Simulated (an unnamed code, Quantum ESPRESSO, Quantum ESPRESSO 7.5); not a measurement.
# InP(110), 5 layers: simulated STM images

Aim: filled- and empty-state images of InP(110), 5 layers in the Tersoff-Hamann picture.

Program: Quantum ESPRESSO 7.5. Level of theory: plane-wave DFT, PBE, GBRV ultrasoft pseudopotentials (geometry and cross-check by the unnamed code with PAW datasets; geometry under PBE). Results are calculated unless marked as measured.

## Step 1: Set-up

The cell holds 10 atoms: 5 In and 5 P. Cell: a = 5.960 Å, b = 4.214 Å, c = 24.429 Å, α = 90.0°, β = 90.0°, γ = 90.0°. It derives from InP. Vacuum lies along c.

As a file:

```cif
data_structure
_symmetry_space_group_name_H-M 'P 1'
_symmetry_Int_Tables_number 1
_cell_length_a 5.9600
_cell_length_b 4.2144
_cell_length_c 24.4287
_cell_angle_alpha 90.000
_cell_angle_beta 90.000
_cell_angle_gamma 90.000
_cell_volume 613.59
loop_
_atom_site_label
_atom_site_type_symbol
_atom_site_fract_x
_atom_site_fract_y
_atom_site_fract_z
_atom_site_occupancy
In1 In 0.00000 0.00000 0.32748 1
P2 P 0.25000 0.50000 0.32748 1
In3 In 0.50000 0.50000 0.41374 1
P4 P 0.75000 0.00000 0.41374 1
In5 In 0.00000 0.00000 0.50000 1
P6 P 0.25000 0.50000 0.50000 1
In7 In 0.50000 0.50000 0.58626 1
P8 P 0.75000 0.00000 0.58626 1
In9 In 0.00000 0.00000 0.67252 1
P10 P 0.25000 0.50000 0.67252 1
```

## Step 2: Geometry from the unnamed code

A relaxation in the unnamed code fixes the structure of this slab for the runs on it.

File input.yaml:

```yaml
crystal:
  lattice:
    - [5.96, 0.0, 0.0]
    - [0.0, 4.2143564159, 0.0]
    - [0.0, 0.0, 24.4287128317]
  atoms:
    - { symbol: In, position: [0.0, 0.0, 0.3274834845] }
    - { symbol: P, position: [0.25, 0.5, 0.3274834845] }
    - { symbol: In, position: [0.5, 0.5, 0.4137417423] }
    - { symbol: P, position: [0.75, 0.0, 0.4137417423] }
    - { symbol: In, position: [0.0, 0.0, 0.5] }
    - { symbol: P, position: [0.25, 0.5, 0.5] }
    - { symbol: In, position: [0.5, 0.5, 0.5862582577] }
    - { symbol: P, position: [0.75, 0.0, 0.5862582577] }
    - { symbol: In, position: [0.0, 0.0, 0.6725165155] }
    - { symbol: P, position: [0.25, 0.5, 0.6725165155] }
kpoints:
  mp_grid: { grid: [4, 6, 1] }
hamiltonian:
  xc: pbe
scf:
  occupations: { method: fermi_dirac, width: 0.05 }
  convergence: { dr2_threshold: 1.0e-08 }
relax:
  f_tol: 0.02
  constraints: [{ sites: [4, 5] }]
output:
  write_potential: true
  write_density: true
  volumetric_format: npy
```

Launch:

```
> dft run input.yaml --threads 8 --pin off --max-ram 16384MiB --backend cpu --events-out ev --progress --plain --runs-dir out
```

Numbers of over 12 decimals in the logs are rounded to 6 here.

Log:

```text
Engine: dft, aarch64-unknown-linux-gnu
Pseudopotentials: kind: paw
Pseudopotential: In, paw, valence charge 13, recommended cutoff 420 eV (normal), In.paw
Pseudopotential: P, paw, valence charge 5, recommended cutoff 420 eV (normal), P.paw
Functional definition: PBE
  parameter kappa = 0.804
  parameter beta = 0.066725
  exchange = pbe_x(kappa = kappa, mu = beta*pi^2/3)
  correlation = pbe_c(beta = beta)
Crystal: 10 atoms, lattice volume = 613.590 Å³
Basis set: ecut = 420 eV, 11905 PW (Γ), exchange–correlation on 80×60×360 points (8 copies of the dense FFT grid, shifted against one another)
Bands: 55, of which v1, the nominal top of the filled ones, is band 45 counted from 1 (44 counted from 0)
Symmetry: 4 space group operations
Space group: Pmm2 (ITA 25), of the structure as read, at distance tolerance 8.5e-5 Å
k-points: 12 of 24 (time reversal used)
Non-local potential: In, projectors of the file, l = 0: 2, l = 1: 2, l = 2: 2, l = 3: 2
Non-local potential: P, projectors of the file, l = 0: 2, l = 1: 2, l = 2: 2
PAW form: soft (Blöchl's): semilocal exchange-correlation on the pseudo side does not see the compensation charge
PAW one-centre angular grid: In, 590 points (default); XC on 64 Gauss nodes
PAW one-centre angular grid: P, 110 points (default); XC on 64 Gauss nodes
Initial density: superposition of atomic densities (neutral atoms: chi_scale 0, normalization atom), corrected by the library's trained network
Initial wavefunctions: pseudopotential atomic-orbital guess
Functional: x = pbe(κ = 0.804, μ = 0.219515), c = pbe(β = 0.066725)
SCF iter   1: F=—  HF=-31766.996238 eV  |F-HF|=—  |Δ(HF+E_count)|=         —  Δρ=1.79e-3  dr2=6.53e-2  ethr=1.77e-3  ⟨swp⟩=9.3  Hψ=3083  notcnv=0  defer=16
preconditioner: auto → LDOS  [insulator: Δε(μ)=0.336 eV  Ē_g=12.690 eV  σ=0.050 eV  W_gap=0.90  n_scr=82 (ndim 8)  ℏωp=14.2 eV  f_vac=0.519  D(μ)=0.42/eV (n_scr^D=2)  ε∞_Penn≈2.3  β→1.0]
SCF iter   2: F=—  HF=-31766.992925 eV  |F-HF|=—  |Δ(HF+E_count)|=   3.31e-3  Δρ=1.20e-3  dr2=2.40e-2  ethr=7.26e-5  ⟨swp⟩=3.1  Hψ=1484  notcnv=0  defer=30
SCF iter   3: F=—  HF=-31766.987914 eV  |F-HF|=—  |Δ(HF+E_count)|=   5.01e-3  Δρ=3.43e-4  dr2=1.70e-3  ethr=2.66e-5  ⟨swp⟩=2.0  Hψ=1241  notcnv=0  defer=30
SCF iter   4: F=—  HF=-31766.987515 eV  |F-HF|=—  |Δ(HF+E_count)|=   3.98e-4  Δρ=8.91e-5  dr2=1.46e-4  ethr=1.89e-6  ⟨swp⟩=2.4  Hψ=1195  notcnv=0  defer=30
SCF iter   5: F=—  HF=-31766.987500 eV  |F-HF|=—  |Δ(HF+E_count)|=   1.54e-5  Δρ=3.02e-5  dr2=9.01e-6  ethr=1.63e-7  ⟨swp⟩=3.9  Hψ=1537  notcnv=0  defer=30
SCF iter   6: F=—  HF=-31766.987525 eV  |F-HF|=—  |Δ(HF+E_count)|=   2.53e-5  Δρ=9.92e-6  dr2=6.91e-7  ethr=1.00e-8  ⟨swp⟩=2.0  Hψ=1123  notcnv=0  defer=30
SCF iter   7: F=—  HF=-31766.987527 eV  |F-HF|=—  |Δ(HF+E_count)|=   1.56e-6  Δρ=2.99e-6  dr2=7.26e-8  ethr=7.68e-10  ⟨swp⟩=2.1  Hψ=1164  notcnv=0  defer=30
SCF iter   8: F=-31766.987527 eV  HF=-31766.987527 eV  |F-HF|=1.39e-8  |Δ(HF+E_count)|=   1.74e-7  Δρ=8.93e-7  dr2=7.76e-9  ethr=1.11e-11  ⟨swp⟩=10.3  Hψ=4908  notcnv=0
SCF 1 converged in 8 iterations: F = -31766.987527 eV  dr2 = 7.76e-9
  greatest PAW one-centre occupation: 0.982 electrons in one spin orbital (limit 2), on the In atom at site 0 (counted from 0), in its partial waves of l = 2
relax step   1: F+E_penalty+E_count = -31766.98752701 eV  Δ(F+E_penalty+E_count) = +0.000e0 eV  max|allowed force component| = 1.091e0 eV/Å  Δτ_max = 0.0000 Å  (8 SCF iters, accepted)
Initial density: handed on by an earlier stage of this run
Initial wavefunctions: those handed on with the density
iter 1 solved again at ethr=1.07e-4 eV; its pass at ethr=3.10e-3 eV (dr2=9.60e-2 eV) is discarded
SCF iter   1: F=—  HF=-31767.792816 eV  |F-HF|=—  |Δ(HF+E_count)|=         —  Δρ=4.59e-3  dr2=9.62e-2  ethr=1.07e-4  ⟨swp⟩=1.8  Hψ=3039  notcnv=0  defer=23
preconditioner: auto → Resta (q_TF=auto, 1.981 Å⁻¹)  ε∞=2.2  [insulator: Δε(μ)=0.728 eV  Ē_g=12.752 eV  σ=0.050 eV  W_gap=1.00  n_scr=82 (ndim 8)  ℏωp=14.2 eV  f_vac=0.526  D(μ)=0.00/eV (n_scr^D=0)  ε∞_Penn≈2.2  vacuum switching on, ρ_ref=1.2e-2 e/Å³]
SCF iter   2: F=—  HF=-31767.769361 eV  |F-HF|=—  |Δ(HF+E_count)|=   2.35e-2  Δρ=2.11e-3  dr2=1.90e-2  ethr=1.07e-4  ⟨swp⟩=2.8  Hψ=1098  notcnv=0  defer=23
SCF iter   3: F=—  HF=-31767.766192 eV  |F-HF|=—  |Δ(HF+E_count)|=   3.17e-3  Δρ=4.45e-4  dr2=3.51e-3  ethr=2.11e-5  ⟨swp⟩=2.4  Hψ=1105  notcnv=0  defer=23
SCF iter   4: F=—  HF=-31767.765897 eV  |F-HF|=—  |Δ(HF+E_count)|=   2.95e-4  Δρ=1.57e-4  dr2=1.08e-3  ethr=3.90e-6  ⟨swp⟩=2.3  Hψ=857  notcnv=0  defer=23
SCF iter   5: F=—  HF=-31767.765806 eV  |F-HF|=—  |Δ(HF+E_count)|=   9.09e-5  Δρ=7.76e-5  dr2=7.94e-5  ethr=1.20e-6  ⟨swp⟩=2.0  Hψ=755  notcnv=0  defer=23
SCF iter   6: F=—  HF=-31767.765804 eV  |F-HF|=—  |Δ(HF+E_count)|=   1.67e-6  Δρ=3.21e-5  dr2=5.98e-6  ethr=8.83e-8  ⟨swp⟩=2.4  Hψ=891  notcnv=0  defer=23
SCF iter   7: F=—  HF=-31767.765847 eV  |F-HF|=—  |Δ(HF+E_count)|=   4.25e-5  Δρ=9.36e-6  dr2=7.07e-7  ethr=6.65e-9  ⟨swp⟩=2.0  Hψ=1149  notcnv=0  defer=24
SCF iter   8: F=—  HF=-31767.765847 eV  |F-HF|=—  |Δ(HF+E_count)|=   4.81e-7  Δρ=2.04e-6  dr2=3.92e-8  ethr=7.85e-10  ⟨swp⟩=2.0  Hψ=958  notcnv=0  defer=24
SCF iter   9: F=-31767.765847 eV  HF=-31767.765847 eV  |F-HF|=4.95e-10  |Δ(HF+E_count)|=   4.19e-8  Δρ=6.58e-7  dr2=4.14e-9  ethr=1.11e-11  ⟨swp⟩=9.9  Hψ=4730  notcnv=0
SCF 2 converged in 9 iterations: F = -31767.765847 eV  dr2 = 4.14e-9
  greatest PAW one-centre occupation: 0.982 electrons in one spin orbital (limit 2), on the In atom at site 8 (counted from 0), in its partial waves of l = 2
relax step   2: F+E_penalty+E_count = -31767.76584748 eV  Δ(F+E_penalty+E_count) = -7.783e-1 eV  max|allowed force component| = 7.913e-1 eV/Å  Δτ_max = 0.1949 Å  (9 SCF iters, accepted)
SCF iter   1: F=—  HF=-31768.115925 eV  |F-HF|=—  |Δ(HF+E_count)|=         —  Δρ=4.21e-3  dr2=7.23e-2  ethr=7.98e-4  ⟨swp⟩=7.2  Hψ=2474  notcnv=0  defer=21
preconditioner: auto → Resta (q_TF=auto, 1.981 Å⁻¹)  ε∞=2.2  [insulator: Δε(μ)=0.948 eV  Ē_g=12.772 eV  σ=0.050 eV  W_gap=1.00  n_scr=82 (ndim 8)  ℏωp=14.2 eV  f_vac=0.531  D(μ)=0.00/eV (n_scr^D=0)  ε∞_Penn≈2.2  vacuum switching on, ρ_ref=1.2e-2 e/Å³]
SCF iter   2: F=—  HF=-31768.099968 eV  |F-HF|=—  |Δ(HF+E_count)|=   1.60e-2  Δρ=1.79e-3  dr2=1.93e-2  ethr=8.03e-5  ⟨swp⟩=2.0  Hψ=1391  notcnv=0  defer=32
SCF iter   3: F=—  HF=-31768.099527 eV  |F-HF|=—  |Δ(HF+E_count)|=   4.41e-4  Δρ=7.16e-4  dr2=1.74e-2  ethr=2.14e-5  ⟨swp⟩=2.2  Hψ=859  notcnv=0  defer=32
SCF iter   4: F=—  HF=-31768.097488 eV  |F-HF|=—  |Δ(HF+E_count)|=   2.04e-3  Δρ=2.26e-4  dr2=9.84e-4  ethr=1.93e-5  ⟨swp⟩=2.0  Hψ=753  notcnv=0  defer=32
SCF iter   5: F=—  HF=-31768.097486 eV  |F-HF|=—  |Δ(HF+E_count)|=   2.01e-6  Δρ=8.17e-5  dr2=4.70e-5  ethr=1.09e-6  ⟨swp⟩=2.5  Hψ=768  notcnv=0  defer=32
SCF iter   6: F=—  HF=-31768.097504 eV  |F-HF|=—  |Δ(HF+E_count)|=   1.83e-5  Δρ=3.19e-5  dr2=8.67e-6  ethr=5.22e-8  ⟨swp⟩=2.7  Hψ=1220  notcnv=0  defer=32
SCF iter   7: F=—  HF=-31768.097552 eV  |F-HF|=—  |Δ(HF+E_count)|=   4.79e-5  Δρ=6.10e-6  dr2=3.49e-7  ethr=9.64e-9  ⟨swp⟩=2.1  Hψ=1075  notcnv=0  defer=32
SCF iter   8: F=—  HF=-31768.097552 eV  |F-HF|=—  |Δ(HF+E_count)|=   1.85e-7  Δρ=2.04e-6  dr2=2.76e-8  ethr=3.87e-10  ⟨swp⟩=2.7  Hψ=1219  notcnv=0  defer=32
SCF iter   9: F=-31768.097552 eV  HF=-31768.097552 eV  |F-HF|=9.93e-10  |Δ(HF+E_count)|=   2.51e-8  Δρ=5.60e-7  dr2=3.36e-9  ethr=1.11e-11  ⟨swp⟩=9.7  Hψ=4687  notcnv=0
SCF 3 converged in 9 iterations: F = -31768.097552 eV  dr2 = 3.36e-9
relax step   3: F+E_penalty+E_count = -31768.09755248 eV  Δ(F+E_penalty+E_count) = -3.317e-1 eV  max|allowed force component| = 3.393e-1 eV/Å  Δτ_max = 0.1948 Å  (9 SCF iters, accepted)
[...]
relax step   4: F+E_penalty+E_count = -31768.17380985 eV  Δ(F+E_penalty+E_count) = -7.626e-2 eV  max|allowed force component| = 6.068e-2 eV/Å  Δτ_max = 0.2000 Å  (9 SCF iters, accepted)
[...]
relax step   5: F+E_penalty+E_count = -31768.17599299 eV  Δ(F+E_penalty+E_count) = -2.183e-3 eV  max|allowed force component| = 3.533e-2 eV/Å  Δτ_max = 0.0253 Å  (8 SCF iters, accepted)
SCF iter   1: F=—  HF=-31768.176317 eV  |F-HF|=—  |Δ(HF+E_count)|=         —  Δρ=1.36e-4  dr2=2.32e-4  ethr=8.15e-7  ⟨swp⟩=3.2  Hψ=1694  notcnv=0  defer=30
preconditioner: auto → Resta (q_TF=auto, 1.981 Å⁻¹)  ε∞=2.2  [insulator: Δε(μ)=1.066 eV  Ē_g=12.797 eV  σ=0.050 eV  W_gap=1.00  n_scr=82 (ndim 8)  ℏωp=14.2 eV  f_vac=0.534  D(μ)=0.00/eV (n_scr^D=0)  ε∞_Penn≈2.2  vacuum switching on, ρ_ref=1.2e-2 e/Å³]
SCF iter   2: F=—  HF=-31768.176282 eV  |F-HF|=—  |Δ(HF+E_count)|=   3.53e-5  Δρ=8.60e-5  dr2=1.03e-4  ethr=2.58e-7  ⟨swp⟩=2.0  Hψ=871  notcnv=0  defer=30
SCF iter   3: F=—  HF=-31768.176272 eV  |F-HF|=—  |Δ(HF+E_count)|=   1.02e-5  Δρ=4.40e-5  dr2=1.70e-5  ethr=1.14e-7  ⟨swp⟩=2.0  Hψ=743  notcnv=0  defer=30
SCF iter   4: F=—  HF=-31768.176263 eV  |F-HF|=—  |Δ(HF+E_count)|=   9.28e-6  Δρ=1.86e-5  dr2=1.68e-6  ethr=1.89e-8  ⟨swp⟩=2.0  Hψ=757  notcnv=0  defer=30
SCF iter   5: F=—  HF=-31768.176308 eV  |F-HF|=—  |Δ(HF+E_count)|=   4.57e-5  Δρ=4.08e-6  dr2=9.13e-8  ethr=1.86e-9  ⟨swp⟩=2.1  Hψ=896  notcnv=0  defer=30
SCF iter   6: F=-31768.176308 eV  HF=-31768.176308 eV  |F-HF|=1.30e-9  |Δ(HF+E_count)|=   2.55e-8  Δρ=9.39e-7  dr2=7.50e-9  ethr=1.11e-11  ⟨swp⟩=8.3  Hψ=5213  notcnv=0
SCF 6 converged in 6 iterations: F = -31768.176308 eV  dr2 = 7.50e-9
relax step   6: F+E_penalty+E_count = -31768.17630828 eV  Δ(F+E_penalty+E_count) = -3.153e-4 eV  max|allowed force component| = 5.083e-3 eV/Å  Δτ_max = 0.0049 Å  (6 SCF iters, accepted)
NSCF: frozen V_eff on 12 k-points
the band table was solved once a step of the walk had ended and its energy, with any forces and stress, was formed, with the checks that follow a solve (3617 applications of the Hamiltonian). They found nothing against the state; the energy, forces and stress were not computed again (output.eigenvalues in the input reference)
WARN: The output density's exchange-correlation potential varies sharply where the density is thin. Do not read a vacuum level from v_tot or v_xc, or from such a field of the output density. On a cell that repeats whose density bears no net charge and no dipole along the vacuum's axis use v_es (v_loc + v_h of the components); under efield.dipole_correction with no amplitude use v_es + v_field, which holds any externa [...]
SCF converged after 6 iterations
Free energy (F): -31768.176308 eV
Harris-Foulkes:  -31768.176308 eV  (|F-HF|=1.30e-9)
Internal energy: -31768.176306 eV  (E = F + TS)
E sigma→0 (E₀):  -31768.176307 eV
Entropy (-TS):   -0.000002 eV (-0.000 meV/atom)
Fermi energy:    0.303228 eV
--- Per-component energies (eV) ---
  E_band       = -890.851197
  E_kinetic    = 1555.500157
  E_local      = -48609.838854  (includes V_loc(G=0)·N_el)
  E_nonlocal   = 2005.791599
  E_hartree    = 23253.380541
  E_xc         = -1377.941723
  E_vxc        = -792.158407  (∫ρ·V_xc dr)
  E_paw        = -23622.885611  (= ΣΔE_a)
  E_vpaw       = -1556.902191  (= ΣTr[D̂ρ^β])
  E_aug_tail   = 0.000144  (compensation charges beyond the density's cutoff)
  E_ewald      = 15027.817442
  E_smearing   = -0.000002  (= −TS)
  E_closure    = -0.000000  (closes the sum)
  Σ components = -31768.176308   (vs F -31768.176308, Δ=0.00e0)
--- Forces (eV/Å), atoms counted from 1 ---
  atom   1  In     0.00329076     0.00000000    -0.00340754
  atom   2  P     -0.00039597    -0.00000000     0.00503973
  atom   3  In    -0.00407064     0.00000000    -0.00508339
  atom   4  P      0.00192183     0.00000000     0.00130899
  atom   5  In    -0.13161826     0.00000000     0.00000000
  atom   6  P      0.13013603     0.00000000    -0.00000000
  atom   7  In    -0.00407064     0.00000000     0.00508339
  atom   8  P      0.00192183     0.00000000    -0.00130899
  atom   9  In     0.00329076     0.00000000     0.00340754
  atom  10  P     -0.00039597    -0.00000000    -0.00503973
  max |Σ_I F_I| component: 9.74e-6 eV/Å
--- Band table (eV; the first three rows and the last of 12) ---
  k-point 0: bands = [... 41 lower, -0.5894, -0.5478, -0.4735, -0.2296, 0.8393, 1.7200, 1.7257, 2.1357, ... 6 higher]
  k-point 1: bands = [... 41 lower, -1.2546, -1.0962, -0.6634, -0.5525, 1.6206, 2.0375, 2.2933, 2.5331, ... 6 higher]
  k-point 2: bands = [... 41 lower, -1.6200, -1.4091, -1.1147, -0.7057, 1.4903, 1.6352, 2.2459, 2.3101, ... 6 higher]
  k-point 11: bands = [... 41 lower, -1.6667, -1.3204, -0.8360, -0.7185, 1.0760, 2.0472, 2.1082, 2.8474, ... 6 higher]
--- Relaxed structure (6 steps of the walk, 6 accepted, 0 SCFs on fresh bases) ---
  F+E_penalty+E_count = -31768.17630828 eV   max|allowed force component| = 5.083e-3 eV/Å
  atoms:
    - { symbol: In, position: [0.065443, 0, 0.345447] }
    - { symbol: P, position: [0.275974, 0.500000, 0.318594] }
    - { symbol: In, position: [0.492998, 0.500000, 0.410805] }
    - { symbol: P, position: [0.743920, 0, 0.414189] }
    - { symbol: In, position: [0.0, 0.0, 0.5] }
    - { symbol: P, position: [0.250000, 0.500000, 0.5] }
    - { symbol: In, position: [0.492998, 0.500000, 0.589195] }
    - { symbol: P, position: [0.743920, 0, 0.585811] }
    - { symbol: In, position: [0.065443, 0, 0.654553] }
    - { symbol: P, position: [0.275974, 0.500000, 0.681406] }
```

Run time: 32 s. Hardware: 8 threads of Arm Neoverse V1, shared host; peak memory 1.6 GiB; 4.1 min of CPU time.

Step by step:

| step | energy less that of the first step (eV) | largest force component (eV/Å) |
| --- | --- | --- |
| 1 | 0.0000 | 1.0907 |
| 2 | -0.7783 | 0.7913 |
| 3 | -1.1100 | 0.3393 |
| 4 | -1.1863 | 0.0607 |
| 5 | -1.1885 | 0.0353 |
| 6 | -1.1888 | 0.0051 |

Forces are held to the 4 operations that the run works with; a distortion that breaks them can't arise in this run.

The atoms that moved most (Å):

| atom | dx | dy | dz | length |
| --- | --- | --- | --- | --- |
| In9 | 0.390 | 0.000 | -0.439 | 0.587 |
| In1 | 0.390 | 0.000 | 0.439 | 0.587 |
| P2 | 0.155 | 0.000 | -0.217 | 0.267 |
| P10 | 0.155 | 0.000 | 0.217 | 0.267 |
| In7 | -0.042 | 0.000 | 0.072 | 0.083 |
| In3 | -0.042 | 0.000 | -0.072 | 0.083 |
| P4 | -0.036 | 0.000 | 0.011 | 0.038 |
| P8 | -0.036 | 0.000 | -0.011 | 0.038 |

Final coordinates:

```cif
data_structure
_symmetry_space_group_name_H-M 'P 1'
_symmetry_Int_Tables_number 1
_cell_length_a 5.9600
_cell_length_b 4.2144
_cell_length_c 24.4287
_cell_angle_alpha 90.000
_cell_angle_beta 90.000
_cell_angle_gamma 90.000
_cell_volume 613.59
loop_
_atom_site_label
_atom_site_type_symbol
_atom_site_fract_x
_atom_site_fract_y
_atom_site_fract_z
_atom_site_occupancy
In1 In 0.06544 0.00000 0.34545 1
P2 P 0.27597 0.50000 0.31859 1
In3 In 0.49300 0.50000 0.41080 1
P4 P 0.74392 0.00000 0.41419 1
In5 In 0.00000 0.00000 0.50000 1
P6 P 0.25000 0.50000 0.50000 1
In7 In 0.49300 0.50000 0.58920 1
P8 P 0.74392 0.00000 0.58581 1
In9 In 0.06544 0.00000 0.65455 1
P10 P 0.27597 0.50000 0.68141 1
```

The relaxation lowers the energy by 119 meV an atom. Held were the atoms numbered 5 and 6; the forces quoted are those on the free ones.

Read from the output:

```
free energy         : -31768.1763 eV
Fermi energy        : 0.3032 eV
gap by band count   : 1.069 eV
symmetry operations : 4
```

(Continued in part 2 of 5.)

[Logs are printed without paths, hosts, clocks, repeated set-up lines and the standing remarks that a program may print on its own settings, such as how far it seeks lower states.]

[Hosts, paths, dates, database ids (printed as entryN), source tags and the programs' standing remarks are cut or masked in the printed files.]

[Maps of the electrostatic potential energy from the unnamed code leave out the sawtooth potential of an applied field or a dipole correction, so their vacuum need not be flat; planar profiles and work functions include it.]
